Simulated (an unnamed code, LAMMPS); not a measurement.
# A ladder of settings on liquid Fe84P16 (at. %) at 1800 K (62 atoms), part 2 of 3

Aim: see how far forces, energy and pressure of liquid Fe84P16 (at. %) at 1800 K (62 atoms) move when the settings change, and what each change costs. A setting counts as converged where the r.m.s. difference of forces stays under 1 % of the r.m.s. force.

unnamed code; Kohn-Sham DFT, PBE, PAW (set soft_2), plane waves.

The cell: 52 Fe and 10 P. The starting topology of bonds comes from the classical model.

So far. Step 3 (Plane-wave single point): The r.m.s. force component of 1.00 eV/Å and the pressure of -4.7 GPa set the scale for the differences below.

## Step 4: Support functions low

The cell is solved in localised support functions. The level low gives here a grid of 48×48×48 points and a radius of 3.71 Å.

This step: Kohn-Sham DFT, PBE, PAW (set soft_2), localised support functions (low) (unnamed code).

Input file input.yaml:

```yaml
crystal:
  lattice:
    - [9.60066, 0.0, 0.0]
    - [0.0, 9.60066, 0.0]
    - [0.0, 0.0, 9.60066]
  atoms:
    [... the 62 atom lines of step 3 ...]
magnetization:
  spin_polarized: true
kpoints:
  mp_grid: { grid: [2, 2, 2] }
hamiltonian:
  xc: pbe
scf:
  occupations: { method: cold, width: 0.15 }
  eigensolver: { kind: { support_functions: { accuracy: low } } }
  max_iter: 150
  lower_state_search: "off"
output:
  forces: true
  stress: true
```

The run is started by

```
> dft run input.yaml --threads 8 --pin off --max-ram 15872MiB --backend cpu --events-out ev --progress --plain --runs-dir out
```

Numbers of over 12 decimals in the logs are rounded to 6 here.

Log:

```text
Warning: scf.eigensolver.kind.support_functions: disabling space-group detection — the functions' gradient is summed over unrotated k-points, so no spatial operation reduces the k-mesh or symmetrises the density; time reversal is kept, so that k and −k are solved as one point where they differ and the mesh holds both, and exact exchange and, on two spinor components, a DFT+U term hold to it where the run has them: [...]
settings of this run that can trade accuracy for cost: scf.eigensolver.kind.support_functions; scf.eigensolver.kind.support_functions.accuracy: low [...]
no check for spin states of lower energy is made in this run (scf.lower_state_search: off)
[...]
Crystal: 62 atoms, lattice volume = 884.918 Å³
Basis set: ecut = 420 eV, 17269 PW (Γ), exchange–correlation on 144×144×144 points (8 copies of the dense FFT grid, shifted against one another)
Bands: 598, of which v1, the nominal top of the filled ones, is band 441 counted from 1 (440 counted from 0)
Symmetry: 1 space group operations
k-points: 8
[...]
Starting moments: Σ|m| = 114.4 μB on 52 of 62 sites
Other spin states: not tried
[...]
Eigensolver: Support functions (low, 48×48×48 points, laid for a spacing of at most 0.228497 Å, radius 3.707211 Å, 2 species' potentials softened for the grid, 2 wholly corrected for its errors in the mean over positions, 2 with the egg-box correction, energy correction by stochastic trace)
[...]
SCF iter   1: F=—  HF=-240506.276431 eV  |F-HF|=—  |Δ(HF+E_count)|=         —  Δρ=6.87e-2 (↑4.91e-2 ↓6.87e-2)  dr2=3.34e2  dr2_m=9.61e0  M=111.104 μB ∫|m|=113.941 μB  β_m=0.30  ethr=1.00e-1
[...]
SCF iter   2: F=—  HF=-240530.210249 eV  |F-HF|=—  |Δ(HF+E_count)|=    2.39e1  S|Δr|=    0.00e0  Δρ=9.63e-2 (↑9.15e-2 ↓9.63e-2)  dr2=3.20e2  dr2_m=1.02e1  M=97.607 μB ∫|m|=101.208 μB  β_m=0.30  ethr=3.79e-2
[...]
SCF iter  12: F=—  HF=-240517.074616 eV  |F-HF|=—  |Δ(HF+E_count)|=   4.52e-2  S|Δr|=    0.00e0  Δρ=1.09e-2 (↑9.64e-3 ↓1.09e-2)  dr2=2.00e0  dr2_m=6.08e-1  M=114.531 μB ∫|m|=121.021 μB  β_m=1.20  ethr=6.29e-4
[...]
SCF iter  14: F=—  HF=-240517.057657 eV  |F-HF|=—  |Δ(HF+E_count)|=   3.81e-2  S|Δr|=    0.00e0  Δρ=4.06e-3 (↑3.79e-3 ↓4.06e-3)  dr2=1.08e0  dr2_m=9.65e-3  M=115.581 μB ∫|m|=122.545 μB  β_m=1.20  ethr=2.27e-4  κ⁻¹=2.9e-2(r=2)
[...]
SCF iter  38: F=—  HF=-240517.289294 eV  |F-HF|=—  |Δ(HF+E_count)|=   1.45e-3  S|Δr|=    0.00e0  Δρ=3.11e-5 (↑2.90e-5 ↓3.11e-5)  dr2=4.91e-5  dr2_m=1.38e-6  M=119.380 μB ∫|m|=126.736 μB  β_m=1.20  ethr=1.08e-8  κ⁻¹=6.0e-3(r=8)
SCF iter  39: F=-240517.290584 eV  HF=-240517.290588 eV  |F-HF|=4.56e-6  |Δ(HF+E_count)|=   1.29e-3  S|Δr|=    0.00e0  Δρ=1.74e-5 (↑1.26e-5 ↓1.74e-5)  dr2=1.03e-5  dr2_m=6.67e-7  M=119.387 μB ∫|m|=126.742 μB  ethr=5.56e-9
SCF 1 converged in 39 iterations: F = -240517.334413 eV  dr2 = 1.03e-5
[...]
SCF converged after 39 iterations
Magnetization: 119.3867 μB (500.6934 up, 381.3066 down)
Absolute magnetization: 126.7536 μB (∫|ρ↑−ρ↓|, with the PAW one-centre terms)
[...]
Per-site moments (μB) at R_I (Å): [(2.077275, 0.934426), (2.367016, 0.894775), (2.108879, 0.912345), (2.478152, 0.929192), (2.345228, 0.918533), (1.972133, [...]
Free energy (F): -240517.334413 eV
[...]
Internal energy: -240517.376982 eV  (E = F + TS)
E sigma→0 (E₀):  -240517.348603 eV
Entropy (-TS):   0.042568 eV (0.687 meV/atom)
Fermi energy:    13.615557 eV
[...]
Σ components = -240517.334413   (vs F -240517.334413, Δ=0.00e0)
--- Forces (eV/Å), atoms counted from 1 ---
  atom   1  Fe    -0.59684154    -0.79285624    -0.66167506
  atom   2  Fe    -1.69658332    -2.09148941     0.65452406
  atom   3  Fe     0.52209032     1.23518475     0.46291950
  atom   4  Fe    -0.08324447     0.37392595     1.52913202
[...]
atom  62  P      0.32484059     0.23382999    -0.99134510
  max |Σ_I F_I| component: 4.84e-3 eV/Å
--- Stress (GPa, compression-positive) ---
       -5.027260       1.951840       0.487485
        1.951868      -4.974049       0.156075
        0.487478       0.156093      -4.036853
  P = ⅓ Tr σ = -4.6794 GPa (-46.794 kbar)
--- Band table (eV; the first three rows and the last of 16) ---
[...]
guard bands above this table: 88 of the run's 598 bands (output.publish_guard_bands: true publishes all)
[...]
```

Wall time 16 min (8 threads of Arm Neoverse N1, shared host); peak memory 3.5 GiB; 2.1 h of CPU time.

The program notes that the band table was not solved further than the SCF left it and it switched symmetry off.

Keys that differ from the reference: support_functions.accuracy = "low" and scf.max_iter = 150.

Forces differ from the reference by 1.4 meV/Å r.m.s., 0.14 % of their size, well within a tolerance of 1 %; the energy by -3.3 meV/atom.

## Step 5: Functional revPBE

This functional strengthens the gradient correction of exchange, which tends to weaken binding against PBE.

This step: Kohn-Sham DFT, revPBE, PAW (set soft_2), plane waves (unnamed code).

input.yaml, the sections that differ from step 4:

```yaml
hamiltonian:
  xc: revpbe
scf:
  occupations: { method: cold, width: 0.15 }
  lower_state_search: "off"
output:
  forces: true
  stress: true
  populations: true
  dos:
    method: { smearing: { sigma: 0.08 } }
    de: 0.1
    projected: { site_lists: { Fe: [Fe], P: [P] } }
  eigenvalues: true
# crystal, magnetization, kpoints: as in step 4
```

Log:

```text
[...]
Crystal: 62 atoms, lattice volume = 884.918 Å³
Basis set: ecut = 420 eV, 17269 PW (Γ), exchange–correlation on 144×144×144 points (8 copies of the dense FFT grid, shifted against one another)
Bands: 598, of which v1, the nominal top of the filled ones, is band 441 counted from 1 (440 counted from 0)
Symmetry: 1 space group operations
[...]
k-points: 8
[...]
Starting moments: Σ|m| = 114.4 μB on 52 of 62 sites
[...]
SCF iter   1: F=—  HF=-240730.540421 eV  |F-HF|=—  |Δ(HF+E_count)|=         —  Δρ=6.91e-2 (↑4.32e-2 ↓6.91e-2)  dr2=3.23e2  dr2_m=1.00e1  M=112.115 μB ∫|m|=115.070 μB  β_m=0.30  ethr=3.10e-3  ⟨swp⟩=5.5  Hψ=34103  notcnv=0  defer=326
[...]
SCF iter   3: F=—  HF=-240727.310601 eV  |F-HF|=—  |Δ(HF+E_count)|=    4.99e0  S|Δr|=    0.00e0  Δρ=7.35e-2 (↑3.85e-2 ↓7.35e-2)  dr2=2.60e2  dr2_m=6.56e0  M=111.764 μB ∫|m|=116.024 μB  β_m=0.30  ethr=3.10e-3  ⟨swp⟩=3.1  Hψ=23912  notcnv=0  defer=1417
[...]
SCF iter  12: F=—  HF=-240718.817837 eV  |F-HF|=—  |Δ(HF+E_count)|=   8.07e-2  S|Δr|=    0.00e0  Δρ=7.86e-3 (↑7.09e-3 ↓7.86e-3)  dr2=1.11e0  dr2_m=2.94e-1  M=117.716 μB ∫|m|=124.812 μB  β_m=0.30  ethr=5.89e-5  ⟨swp⟩=1.9  Hψ=11037  notcnv=0  defer=1375
[...]
SCF iter  14: F=—  HF=-240718.848460 eV  |F-HF|=—  |Δ(HF+E_count)|=   1.09e-1  S|Δr|=    0.00e0  Δρ=7.17e-3 (↑6.39e-3 ↓7.17e-3)  dr2=9.50e-1  dr2_m=2.34e-1  M=118.107 μB ∫|m|=125.302 μB  β_m=0.08  ethr=5.89e-5  ⟨swp⟩=2.2  Hψ=15357  notcnv=0  defer=1377
[...]
SCF iter  46: F=—  HF=-240718.976789 eV  |F-HF|=—  |Δ(HF+E_count)|=   6.96e-9  S|Δr|=    0.00e0  Δρ=2.22e-6 (↑1.61e-6 ↓2.22e-6)  dr2=1.30e-7  dr2_m=9.87e-9  M=121.699 μB ∫|m|=129.568 μB  β_m=0.24  ethr=1.26e-11  ⟨swp⟩=2.0  Hψ=10673  notcnv=0
SCF iter  47: F=-240718.976789 eV  HF=-240718.976789 eV  |F-HF|=2.54e-8  |Δ(HF+E_count)|=  7.86e-10  S|Δr|=    0.00e0  Δρ=1.43e-6 (↑8.87e-7 ↓1.43e-6)  dr2=3.38e-8  dr2_m=6.28e-9  M=121.699 μB ∫|m|=129.568 μB  ethr=1.13e-11  ⟨swp⟩=3.0  Hψ=19436  notcnv=0
SCF 1 converged in 47 iterations: F = -240718.976789 eV  dr2 = 3.38e-8
[...]
SCF converged after 47 iterations
Magnetization: 121.6992 μB (501.8496 up, 380.1504 down)
Absolute magnetization: 129.5809 μB (∫|ρ↑−ρ↓|, with the PAW one-centre terms)
[...]
Per-site moments (μB) at R_I (Å): [(2.130273, 0.934426), (2.409376, 0.894775), (2.170751, 0.912345), (2.509309, 0.929192), (2.386013, 0.918533), [...]
Free energy (F): -240718.976789 eV
[...]
Internal energy: -240719.025041 eV  (E = F + TS)
E sigma→0 (E₀):  -240718.992873 eV
Entropy (-TS):   0.048253 eV (0.778 meV/atom)
Fermi energy:    13.721340 eV
[...]
Σ components = -240718.976789   (vs F -240718.976789, Δ=0.00e0)
--- Forces (eV/Å), atoms counted from 1 ---
  atom   1  Fe    -0.64752686    -0.82880490    -0.68471942
  atom   2  Fe    -1.72506170    -2.28898887     0.69086017
  atom   3  Fe     0.50907733     1.31020910     0.53591682
  atom   4  Fe    -0.07935545     0.39064633     1.59021445
[...]
atom  62  P      0.29563119     0.36030301    -0.94382753
  max |Σ_I F_I| component: 3.32e-5 eV/Å
--- Stress (GPa, compression-positive) ---
       -1.578538       2.065220       0.507774
        2.065221      -1.579630       0.095934
        0.507773       0.095935      -0.563285
  P = ⅓ Tr σ = -1.2405 GPa (-12.405 kbar)
--- Band table (eV; the first three rows and the last of 16) ---
[...]
--- Löwdin populations: 62 sites ---
  site symbol       q [e]    m [muB]
     0     Fe     15.7984     2.1996
     1     Fe     15.6043     2.5666
     2     Fe     15.8156     2.2524
[...]
61      P      5.2827    -0.1127
  spilling = 0.012236 (of n_electrons = 882.000000)
```

The job ended after 17 min (8 threads; peak memory 10 GiB; 2.1 h of CPU time).

Forces differ from the reference by 67 meV/Å r.m.s., 6.7 % of their size; the pressure by +3.5 GPa.

## Step 6: Γ point alone

Γ alone is the cheapest sampling; it is sound only if the cell is large enough.

This step: Kohn-Sham DFT, PBE, PAW (set soft_2), plane waves (unnamed code).

input.yaml, the sections that differ from step 5:

```yaml
kpoints:
  mp_grid: { grid: [1, 1, 1] }
hamiltonian:
  xc: pbe
output:
  forces: true
  stress: true
  populations: true
  dos:
    method: { smearing: { sigma: 0.1 } }
    de: 0.1
    projected: { site_lists: { Fe: [Fe], P: [P] } }
  eigenvalues: true
# crystal, magnetization, scf: as in step 5
```

Log:

```text
[...]
Crystal: 62 atoms, lattice volume = 884.918 Å³
Basis set: ecut = 420 eV, 17269 PW (Γ), exchange–correlation on 144×144×144 points (8 copies of the dense FFT grid, shifted against one another)
Bands: 598, of which v1, the nominal top of the filled ones, is band 441 counted from 1 (440 counted from 0)
Symmetry: 1 space group operations
[...]
k-points: 1
[...]
Starting moments: Σ|m| = 114.4 μB on 52 of 62 sites
[...]
SCF iter   1: F=—  HF=-240530.321401 eV  |F-HF|=—  |Δ(HF+E_count)|=         —  Δρ=6.82e-2 (↑4.22e-2 ↓6.82e-2)  dr2=3.22e2  dr2_m=9.48e0  M=110.531 μB ∫|m|=113.928 μB  β_m=0.30  ethr=3.10e-3  ⟨swp⟩=5.5  Hψ=4237  notcnv=0  defer=73
[...]
SCF iter  52: F=-240517.078639 eV  HF=-240517.078640 eV  |F-HF|=4.82e-8  |Δ(HF+E_count)|=  3.49e-10  S|Δr|=    0.00e0  Δρ=1.35e-6 (↑9.80e-7 ↓1.35e-6)  dr2=5.18e-8  dr2_m=2.55e-9  M=119.095 μB ∫|m|=126.857 μB  ethr=1.13e-11  ⟨swp⟩=3.0  Hψ=2110  notcnv=0
SCF 1 converged in 52 iterations: F = -240517.078639 eV  dr2 = 5.18e-8
[...]
SCF converged after 52 iterations
Magnetization: 119.0955 μB (500.5477 up, 381.4523 down)
Absolute magnetization: 126.8700 μB (∫|ρ↑−ρ↓|, with the PAW one-centre terms)
[...]
Per-site moments (μB) at R_I (Å): [(1.974746, 0.934426), (2.374096, 0.894775), (2.263963, 0.912345), (2.451831, 0.929192), (2.337738, 0.918533), [...]
Free energy (F): -240517.078639 eV
[...]
Internal energy: -240517.171612 eV  (E = F + TS)
E sigma→0 (E₀):  -240517.109630 eV
Entropy (-TS):   0.092972 eV (1.500 meV/atom)
Fermi energy:    13.622775 eV
[...]
--- Forces (eV/Å), atoms counted from 1 ---
  atom   1  Fe    -0.69563559    -0.65461782    -0.46570128
  atom   2  Fe    -1.57300952    -2.19111235     0.68249009
  atom   3  Fe     0.41970517     1.12908383     0.52622320
  atom   4  Fe    -0.09313146     0.37187279     1.50212734
  atom   5  Fe     0.68645782     1.62840179    -0.38224542
  atom   6  Fe     0.65764036     0.40851909    -0.26090133
  atom   7  Fe     0.63624441    -0.47250036    -0.14102895
  atom   8  Fe    -0.28949842     1.41991500    -0.49144644
  atom   9  Fe     2.05344446     1.34352914    -0.52839138
  atom  10  Fe    -1.05233465     0.15124809     0.16655278
  atom  11  Fe     0.52687473     0.52763500     0.33978323
  atom  12  Fe     0.78958012     0.62364961    -0.55388433
  atom  13  Fe    -0.40512620    -0.74856370     0.00568913
  atom  14  Fe    -1.93897176    -1.28632857    -0.42404064
[...]
atom  61  P      0.27412742    -0.83831211    -0.12330660
  atom  62  P      0.43287445     0.17986912    -1.06474417
  max |Σ_I F_I| component: 6.52e-6 eV/Å
--- Stress (GPa, compression-positive) ---
       -4.889461       1.971234       0.663402
        1.971233      -5.141604       0.127922
        0.663401       0.127922      -4.228208
  P = ⅓ Tr σ = -4.7531 GPa (-47.531 kbar)
--- Band table (eV) ---
[...]
--- Löwdin populations: 62 sites ---
  site symbol       q [e]    m [muB]
     0     Fe     15.8143     2.0455
     1     Fe     15.6085     2.5192
     2     Fe     15.7914     2.3504
[...]
61      P      5.2540    -0.1536
  spilling = 0.012248 (of n_electrons = 882.000000)
```

It took 2.1 min on 8 threads; peak memory 2.9 GiB.

Forces differ from the reference by 89 meV/Å r.m.s., 8.9 % of their size, far over a tolerance of 1 %; the energy by +0.87 meV/atom and the pressure by -0.054 GPa. The setting is coarser than the default on purpose.

## Step 7: Accuracy high

The program's preset is set to high. The cutoff stays at 420 eV, so this doesn't test the plane-wave basis.

input.yaml, the sections that differ from step 6:

```yaml
kpoints:
  mp_grid: { grid: [2, 2, 2] }
output:
  forces: true
  stress: true
  populations: intrinsic
  dos:
    method: { smearing: { sigma: 0.08 } }
    de: 0.1
    projected: { site_lists: { Fe: [Fe], P: [P] } }
  eigenvalues: true
accuracy: high
# crystal, magnetization, hamiltonian, scf: as in step 6
```

Log:

```text
[...]
Crystal: 62 atoms, lattice volume = 884.918 Å³
Basis set: ecut = 420 eV, 17269 PW (Γ), exchange–correlation on 150×150×150 points (8 copies of the dense FFT grid, shifted against one another)
Bands: 598, of which v1, the nominal top of the filled ones, is band 441 counted from 1 (440 counted from 0)
Symmetry: 1 space group operations
[...]
k-points: 8
[...]
Starting moments: Σ|m| = 114.4 μB on 52 of 62 sites
[...]
SCF iter   1: F=—  HF=-240530.259694 eV  |F-HF|=—  |Δ(HF+E_count)|=         —  Δρ=6.89e-2 (↑4.13e-2 ↓6.89e-2)  dr2=3.23e2  dr2_m=9.57e0  M=111.489 μB ∫|m|=114.422 μB  β_m=0.30  ethr=3.10e-3  ⟨swp⟩=5.5  Hψ=33983  notcnv=0  defer=350
[...]
SCF iter   3: F=—  HF=-240526.391474 eV  |F-HF|=—  |Δ(HF+E_count)|=    5.40e0  S|Δr|=    0.00e0  Δρ=7.33e-2 (↑3.88e-2 ↓7.33e-2)  dr2=2.67e2  dr2_m=6.04e0  M=110.613 μB ∫|m|=114.761 μB  β_m=0.30  ethr=3.10e-3  ⟨swp⟩=3.2  Hψ=24601  notcnv=0  defer=1418
[...]
SCF iter  12: F=—  HF=-240517.018093 eV  |F-HF|=—  |Δ(HF+E_count)|=   5.97e-2  S|Δr|=    0.00e0  Δρ=7.04e-3 (↑6.71e-3 ↓7.04e-3)  dr2=9.10e-1  dr2_m=2.50e-1  M=115.723 μB ∫|m|=122.405 μB  β_m=0.30  ethr=6.46e-5  ⟨swp⟩=2.1  Hψ=10117  notcnv=0  defer=1380
[...]
SCF iter  14: F=—  HF=-240517.043728 eV  |F-HF|=—  |Δ(HF+E_count)|=   9.24e-2  S|Δr|=    0.00e0  Δρ=6.57e-3 (↑6.19e-3 ↓6.57e-3)  dr2=8.85e-1  dr2_m=1.98e-1  M=116.050 μB ∫|m|=122.816 μB  β_m=0.07  ethr=6.46e-5  ⟨swp⟩=2.3  Hψ=15497  notcnv=0  defer=1376
[...]
SCF iter  59: F=—  HF=-240517.132423 eV  |F-HF|=—  |Δ(HF+E_count)|=  5.82e-11  S|Δr|=    0.00e0  Δρ=2.88e-7 (↑1.73e-7 ↓2.88e-7)  dr2=2.12e-9  dr2_m=1.40e-10  M=119.318 μB ∫|m|=126.656 μB  β_m=0.22  ethr=1.00e-12  ⟨swp⟩=1.0  Hψ=8194  notcnv=0
SCF iter  60: F=-240517.132423 eV  HF=-240517.132423 eV  |F-HF|=1.46e-10  |Δ(HF+E_count)|=  1.16e-10  S|Δr|=    0.00e0  Δρ=1.43e-7 (↑9.91e-8 ↓1.43e-7)  dr2=7.22e-10  dr2_m=6.83e-11  M=119.318 μB ∫|m|=126.656 μB  ethr=1.00e-12  ⟨swp⟩=2.0  Hψ=20334  notcnv=0
SCF 1 converged in 60 iterations: F = -240517.132423 eV  dr2 = 7.22e-10
[...]
SCF converged after 60 iterations
Magnetization: 119.3184 μB (500.6592 up, 381.3408 down)
Absolute magnetization: 126.6674 μB (∫|ρ↑−ρ↓|, with the PAW one-centre terms)
[...]
Per-site moments (μB) at R_I (Å): [(2.076170, 0.934426), (2.365744, 0.894775), (2.107505, 0.912345), (2.477350, 0.929192), (2.344179, 0.918533), [...]
Free energy (F): -240517.132423 eV
[...]
Internal energy: -240517.174602 eV  (E = F + TS)
E sigma→0 (E₀):  -240517.146483 eV
Entropy (-TS):   0.042179 eV (0.680 meV/atom)
Fermi energy:    13.617039 eV
[...]
Σ components = -240517.132423   (vs F -240517.132423, Δ=0.00e0)
--- Forces (eV/Å), atoms counted from 1 ---
  atom   1  Fe    -0.59674935    -0.79388499    -0.66068432
  atom   2  Fe    -1.69384850    -2.09312644     0.65534077
  atom   3  Fe     0.52486561     1.23319810     0.46051869
  atom   4  Fe    -0.08442954     0.37470585     1.52939826
[...]
atom  62  P      0.32385196     0.23360073    -0.99166698
  max |Σ_I F_I| component: 2.64e-6 eV/Å
--- Stress (GPa, compression-positive) ---
       -5.045957       1.950482       0.488228
        1.950482      -4.994747       0.156110
        0.488228       0.156110      -4.055628
  P = ⅓ Tr σ = -4.6988 GPa (-46.988 kbar)
--- Band table (eV; the first three rows and the last of 16) ---
[...]
--- intrinsic populations: 62 sites ---
  site symbol       q [e]    m [muB]
     0     Fe     16.0056     2.1075
     1     Fe     15.7887     2.4709
     2     Fe     16.0066     2.1449
[...]
61      P      5.3840    -0.1229
  spilling = -0.000000 (of n_electrons = 882.000000)
```

The job ended after 21 min (8 threads; peak memory 10 GiB).

Forces differ from the reference by 0.012 meV/Å r.m.s., 0.0012 % of their size, well within a tolerance of 1 %.

## Step 8: All settings compared

Differences are against the plane-wave reference (Kohn-Sham DFT, PBE, PAW (set soft_2), plane waves), whose r.m.s. force component is 1.000 eV/Å. Energies are set beside the reference only for runs with its functional, potentials and electron count. Times are for 8 threads of Arm Neoverse N1, shared host. The reference's time includes Bader charges, the DOS, ELF and grids, which some other runs skip.

| run | Δ force, r.m.s. (meV/Å) | share of r.m.s. force (%) | Δ energy (meV/atom) | Δ pressure (GPa) | cycles | time | host memory (GiB) | moment (μB) |
| --- | --- | --- | --- | --- | --- | --- | --- | --- |
| reference | - | - | - | - | 49 | 21 min | 10 | 119.3 |
| support functions low | 1.41 | 0.141 | -3.26 | 0.0195 | 39 | 16 min | 3.5 | 119.4 |
| functional revPBE | 66.8 | 6.68 | - | 3.46 | 47 | 17 min | 10 | 121.7 |
| Γ point alone | 88.9 | 8.89 | 0.868 | -0.0542 | 52 | 2.1 min | 2.9 | 119.1 |
| accuracy high | 0.012 | 0.0012 | 0 | 1.0e-4 | 60 | 21 min | 10 | 119.3 |

(Part 2 of 3 ends here.)

[Logs are printed without paths, hosts, clocks, repeated set-up lines and the standing remarks that a program may print on its own settings, such as how far it seeks lower states.]

[Hosts, paths, dates, database ids (printed as entryN), source tags and the programs' standing remarks are cut or masked in the printed files.]
